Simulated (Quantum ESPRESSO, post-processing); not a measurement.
# 1T-SnS2, 2 layers, AA stacking, stepped through the share of short-range exact exchange, part 3 of 3

Aim: how the results for 1T-SnS2, 2 layers, AA stacking change with the share of short-range exact exchange.

Quantum ESPRESSO 7.5; plane-wave DFT, PBE, SG15 norm-conserving pseudopotentials.

So far. Step 2 (Variable-cell relaxation of the reference):  The last row is no step: it is a fresh SCF in the final cell with a new plane-wave basis, +22 meV from the row before, a sign that the cell is biased by the basis (Pulay stress).

### 7. Self-consistent run, 0.3

Level of this step: plane-wave DFT, screened hybrid with 0.3 exact exchange, SG15 norm-conserving pseudopotentials (Quantum ESPRESSO 7.5). input_dft overrides the functional of the files.

File m3.scf.in:

```
&control
  prefix = 'm3.scf'
  outdir = './out'
  pseudo_dir = './pseudo'
  calculation = 'scf'
  tprnfor = .true.
/
&system
  ibrav = 0
  nat = 6
  ntyp = 2
  ecutwfc = 60
  ecutrho = 240
  occupations = 'fixed'
  nbnd = 29
  input_dft = 'hse'
  exx_fraction = 0.3
  nqx1 = 3
  nqx2 = 3
  nqx3 = 1
  ecutfock = 60
/
&electrons
  conv_thr = 1e-08
  mixing_beta = 0.6
  electron_maxstep = 120
/
ATOMIC_SPECIES
  S   32.0600  S_ONCV_PBE-1.2.upf
  Sn  118.7100  Sn_ONCV_PBE-1.2.upf
CELL_PARAMETERS angstrom
  3.64815544900000 0.00000000000000 0.00000000000000
  -1.82407772400000 3.15939529500000 0.00000000000000
  0.00000000000000 0.00000000000000 21.83033368500000
ATOMIC_POSITIONS crystal
  S   0.666666666700 0.333333333300 0.296973409800
  Sn  0.000000000000 0.000000000000 0.365203744000
  S   0.333333333300 0.666666666700 0.433327307300
  S   0.666666666700 0.333333333300 0.566672692700
  Sn  0.000000000000 0.000000000000 0.634796256000
  S   0.333333333300 0.666666666700 0.703026590200
K_POINTS automatic
  9 9 1 0 0 0
```

The run is started by

```
> OMP_NUM_THREADS=1 mpirun -n 4 pw.x -nk 4 -in m3.scf.in > m3.scf.out
```

Output:

```text
[banner, memory and clock lines left out]
Program PWSCF v.7.5 starts
[...]
Message from routine setup:
[...]
number of electrons       =        52.00
     number of Kohn-Sham states=           29
     kinetic-energy cutoff     =      60.0000  Ry
     charge density cutoff     =     240.0000  Ry
[...]
number of k points=    12
[...]
Dense  grid:   106295 G-vectors     FFT dimensions: (  36,  36, 216)
[...]
negative rho (up, down):  1.504E-04 0.000E+00
     Starting wfcs are random
[...]
negative rho (up, down):  4.790E-06 0.000E+00
[...]
estimated scf accuracy    <       0.33254150 Ry
[...]
negative rho (up, down):  1.836E-06 0.000E+00
[...]
estimated scf accuracy    <       0.17557537 Ry
[...]
negative rho (up, down):  5.946E-07 0.000E+00
[...]
estimated scf accuracy    <       0.01537897 Ry
[...]
negative rho (up, down):  2.439E-07 0.000E+00
[...]
estimated scf accuracy    <       0.05601097 Ry
[...]
estimated scf accuracy    <       0.00068008 Ry
[...]
estimated scf accuracy    <       0.00020311 Ry
[...]
estimated scf accuracy    <       0.00002507 Ry
[...]
estimated scf accuracy    <       0.00000318 Ry
[...]
estimated scf accuracy    <       0.00000064 Ry
[...]
estimated scf accuracy    <       0.00000003 Ry
[...]
highest occupied, lowest unoccupied level (ev):     0.8014    2.3533
!    total energy              =    -323.26036023 Ry
     estimated scf accuracy    <          4.1E-09 Ry
     convergence has been achieved in  11 iterations
[...]
estimated scf accuracy    <       0.00338061 Ry
[...]
estimated scf accuracy    <       0.00019061 Ry
[...]
estimated scf accuracy    <       0.00004989 Ry
[...]
estimated scf accuracy    <       0.00006029 Ry
[...]
estimated scf accuracy    <       0.00000276 Ry
[...]
estimated scf accuracy    <       0.00000013 Ry
[...]
highest occupied, lowest unoccupied level (ev):     0.1054    2.4617
!    total energy              =    -321.78378734 Ry
     estimated scf accuracy    <          3.9E-09 Ry
     convergence has been achieved in   7 iterations
[...]
estimated scf accuracy    <       0.00006244 Ry
[...]
estimated scf accuracy    <       0.00001210 Ry
[...]
estimated scf accuracy    <       0.00000607 Ry
[...]
estimated scf accuracy    <       0.00000718 Ry
[...]
estimated scf accuracy    <       0.00000002 Ry
[...]
estimated scf accuracy    <       0.00000002 Ry
[...]
highest occupied, lowest unoccupied level (ev):     0.0954    2.4950
!    total energy              =    -321.78536452 Ry
     estimated scf accuracy    <          2.3E-10 Ry
     convergence has been achieved in   7 iterations
[...]
estimated scf accuracy    <       0.00000391 Ry
[...]
estimated scf accuracy    <       0.00000095 Ry
[...]
estimated scf accuracy    <       0.00000009 Ry
[...]
estimated scf accuracy    <       0.00000008 Ry
[...]
highest occupied, lowest unoccupied level (ev):     0.0947    2.5010
!    total energy              =    -321.78542473 Ry
     estimated scf accuracy    <          3.6E-09 Ry
     convergence has been achieved in   5 iterations
[...]
estimated scf accuracy    <       0.00000033 Ry
[...]
estimated scf accuracy    <       0.00000053 Ry
[...]
estimated scf accuracy    <       0.00000014 Ry
[...]
highest occupied, lowest unoccupied level (ev):     0.0946    2.5023
!    total energy              =    -321.78542877 Ry
     estimated scf accuracy    <          5.0E-09 Ry
     convergence has been achieved in   4 iterations
[...]
estimated scf accuracy    <       0.00000002 Ry
[...]
estimated scf accuracy    <       0.00000005 Ry
[...]
highest occupied, lowest unoccupied level (ev):     0.0948    2.5028
!    total energy              =    -321.78542909 Ry
     estimated scf accuracy    <          4.9E-09 Ry
     convergence has been achieved in   3 iterations
[...]
estimated scf accuracy    <       0.00000010 Ry
[...]
estimated scf accuracy    <       0.00000079 Ry
[...]
highest occupied, lowest unoccupied level (ev):     0.0947    2.5028
!    total energy              =    -321.78542912 Ry
     estimated scf accuracy    <          5.4E-10 Ry
     convergence has been achieved in   3 iterations
[...]
!!   total energy              =    -321.78542912 Ry
[...]
Total force =     0.052523     Total SCF correction =     0.000151
[...]
```

Run time: 4.1 min. Hardware: 4 MPI ranks of Arm Neoverse V2, shared host; peak memory 6.8 GiB; 16 min of CPU time.

Read from the output:

```
free energy                          : -4378.1138 eV
valence top, on the run's zero       : 0.09466 eV
conduction bottom, on the run's zero : 2.503 eV
gap by band count                    : 2.408 eV
```

### 8. Ground state, 0.4

Level of this step: plane-wave DFT, screened hybrid with 0.4 exact exchange, SG15 norm-conserving pseudopotentials (Quantum ESPRESSO 7.5). input_dft overrides the functional of the files.

m4.scf.in, as its differences from the input of step 7:

```diff
@@ -1,3 +1,3 @@
 &control
-  prefix = 'm3.scf'
+  prefix = 'm4.scf'
   outdir = './out'
@@ -16,3 +16,3 @@
   input_dft = 'hse'
-  exx_fraction = 0.3
+  exx_fraction = 0.4
   nqx1 = 3
```

The run is started by

```
> OMP_NUM_THREADS=1 mpirun -n 4 pw.x -nk 4 -in m4.scf.in > m4.scf.out
```

Output:

```text
[banner, memory and clock lines left out]
Program PWSCF v.7.5 starts
[...]
Message from routine setup:
[...]
number of electrons       =        52.00
     number of Kohn-Sham states=           29
     kinetic-energy cutoff     =      60.0000  Ry
     charge density cutoff     =     240.0000  Ry
[...]
number of k points=    12
[...]
Dense  grid:   106295 G-vectors     FFT dimensions: (  36,  36, 216)
[...]
negative rho (up, down):  1.504E-04 0.000E+00
     Starting wfcs are random
[...]
negative rho (up, down):  4.790E-06 0.000E+00
[...]
estimated scf accuracy    <       0.33254150 Ry
[...]
negative rho (up, down):  1.836E-06 0.000E+00
[...]
estimated scf accuracy    <       0.17557537 Ry
[...]
negative rho (up, down):  5.946E-07 0.000E+00
[...]
estimated scf accuracy    <       0.01537897 Ry
[...]
negative rho (up, down):  2.439E-07 0.000E+00
[...]
estimated scf accuracy    <       0.05601097 Ry
[...]
estimated scf accuracy    <       0.00068008 Ry
[...]
estimated scf accuracy    <       0.00020311 Ry
[...]
estimated scf accuracy    <       0.00002507 Ry
[...]
estimated scf accuracy    <       0.00000318 Ry
[...]
estimated scf accuracy    <       0.00000064 Ry
[...]
estimated scf accuracy    <       0.00000003 Ry
[...]
highest occupied, lowest unoccupied level (ev):     0.8014    2.3533
!    total energy              =    -323.26036023 Ry
     estimated scf accuracy    <          4.1E-09 Ry
     convergence has been achieved in  11 iterations
[...]
estimated scf accuracy    <       0.00566595 Ry
[...]
estimated scf accuracy    <       0.00028848 Ry
[...]
estimated scf accuracy    <       0.00005356 Ry
[...]
estimated scf accuracy    <       0.00004349 Ry
[...]
estimated scf accuracy    <       0.00000563 Ry
[...]
estimated scf accuracy    <       0.00000009 Ry
[...]
estimated scf accuracy    <       0.00000001 Ry
[...]
highest occupied, lowest unoccupied level (ev):    -0.1257    2.4972
!    total energy              =    -321.29631652 Ry
     estimated scf accuracy    <          2.1E-10 Ry
     convergence has been achieved in   8 iterations
[...]
estimated scf accuracy    <       0.00014958 Ry
[...]
estimated scf accuracy    <       0.00002129 Ry
[...]
estimated scf accuracy    <       0.00000704 Ry
[...]
estimated scf accuracy    <       0.00000848 Ry
[...]
estimated scf accuracy    <       0.00000003 Ry
[...]
estimated scf accuracy    <       0.00000002 Ry
[...]
highest occupied, lowest unoccupied level (ev):    -0.1424    2.5517
!    total energy              =    -321.29973042 Ry
     estimated scf accuracy    <          2.8E-10 Ry
     convergence has been achieved in   7 iterations
[...]
estimated scf accuracy    <       0.00001352 Ry
[...]
estimated scf accuracy    <       0.00000283 Ry
[...]
estimated scf accuracy    <       0.00000032 Ry
[...]
estimated scf accuracy    <       0.00000045 Ry
[...]
highest occupied, lowest unoccupied level (ev):    -0.1441    2.5637
!    total energy              =    -321.29991956 Ry
     estimated scf accuracy    <          4.1E-09 Ry
     convergence has been achieved in   5 iterations
[...]
estimated scf accuracy    <       0.00000140 Ry
[...]
estimated scf accuracy    <       0.00000043 Ry
[...]
estimated scf accuracy    <       0.00000038 Ry
[...]
estimated scf accuracy    <       0.00000006 Ry
[...]
highest occupied, lowest unoccupied level (ev):    -0.1441    2.5670
!    total energy              =    -321.29993782 Ry
     estimated scf accuracy    <          2.5E-10 Ry
     convergence has been achieved in   5 iterations
[...]
estimated scf accuracy    <       0.00000016 Ry
[...]
estimated scf accuracy    <       0.00000004 Ry
[...]
estimated scf accuracy    <       0.00000004 Ry
[...]
highest occupied, lowest unoccupied level (ev):    -0.1443    2.5677
!    total energy              =    -321.29993991 Ry
     estimated scf accuracy    <          7.7E-09 Ry
     convergence has been achieved in   4 iterations
[...]
estimated scf accuracy    <       0.00000014 Ry
[...]
estimated scf accuracy    <       0.00000081 Ry
[...]
highest occupied, lowest unoccupied level (ev):    -0.1441    2.5682
!    total energy              =    -321.29994018 Ry
     estimated scf accuracy    <          6.3E-10 Ry
     convergence has been achieved in   3 iterations
[...]
highest occupied, lowest unoccupied level (ev):    -0.1440    2.5683
!    total energy              =    -321.29994021 Ry
     estimated scf accuracy    <          7.1E-09 Ry
     convergence has been achieved in   1 iterations
[...]
!!   total energy              =    -321.29994021 Ry
[...]
Total force =     0.070740     Total SCF correction =     0.000461
[...]
```

Wall time 4.8 min (4 MPI ranks); peak memory 6.8 GiB.

Numbers from this step:

```
free energy                          : -4371.5084 eV
valence top, on the run's zero       : -0.1440 eV
conduction bottom, on the run's zero : 2.568 eV
gap by band count                    : 2.712 eV
```

### 9. The series side by side

The series in one table:

| the share of short-range exact exchange (0.25 is HSE06, 0 is PBE) | gap on the mesh (eV) | vacuum level over the valence top (eV) |
| --- | --- | --- |
| 0 | 1.552 | 6.715 |
| 0.125 | 1.898 | 7.003 |
| 0.25 | 2.259 | 7.295 |
| 0.3 | 2.408 | 7.412 |
| 0.4 | 2.712 | 7.647 |

### 10. By hand

A line through all members has gap = 1.543 + 2.898 α eV and misses single members by up to 0.010 eV; a gap of 2.05 eV, 0.5 above the first member's, would need α = (2.05 − 1.543)/2.898 = 0.17.

### 11. Summary of results

```json
{
  "gap at a share of 0.25 (HSE06)": "2.26 eV",
  "gap on the mesh, at 0 and at 0.4": "1.55, 2.71 eV",
  "vacuum level over the valence top, at 0 and at 0.4": "6.71, 7.65 eV"
}
```

What this shows: The series holds 5 members; gap at a share of 0.25 (HSE06): 2.26 eV. From 0 to 0.4 the gap on the mesh rises from 1.55 to 2.71 eV. From 0 to 0.4 the vacuum level over the valence top rises from 6.71 to 7.65 eV. The valence top sinks by 2.33 eV and the gap opens by 2.90 eV per unit share, so the valence top carries 80 % of the opening. Gaps are those of the mesh; no spin-orbit coupling; the q mesh was not tested; the geometry stays that of PBE-D3(BJ).

[Logs are printed without paths, hosts, clocks, repeated set-up lines and the standing remarks that a program may print on its own settings, such as how far it seeks lower states.]

[Hosts, paths, dates, database ids (printed as entryN), source tags and the programs' standing remarks are cut or masked in the printed files.]

[Maps of the electrostatic potential energy from the unnamed code leave out the sawtooth potential of an applied field or a dipole correction, so their vacuum need not be flat; planar profiles and work functions include it.]
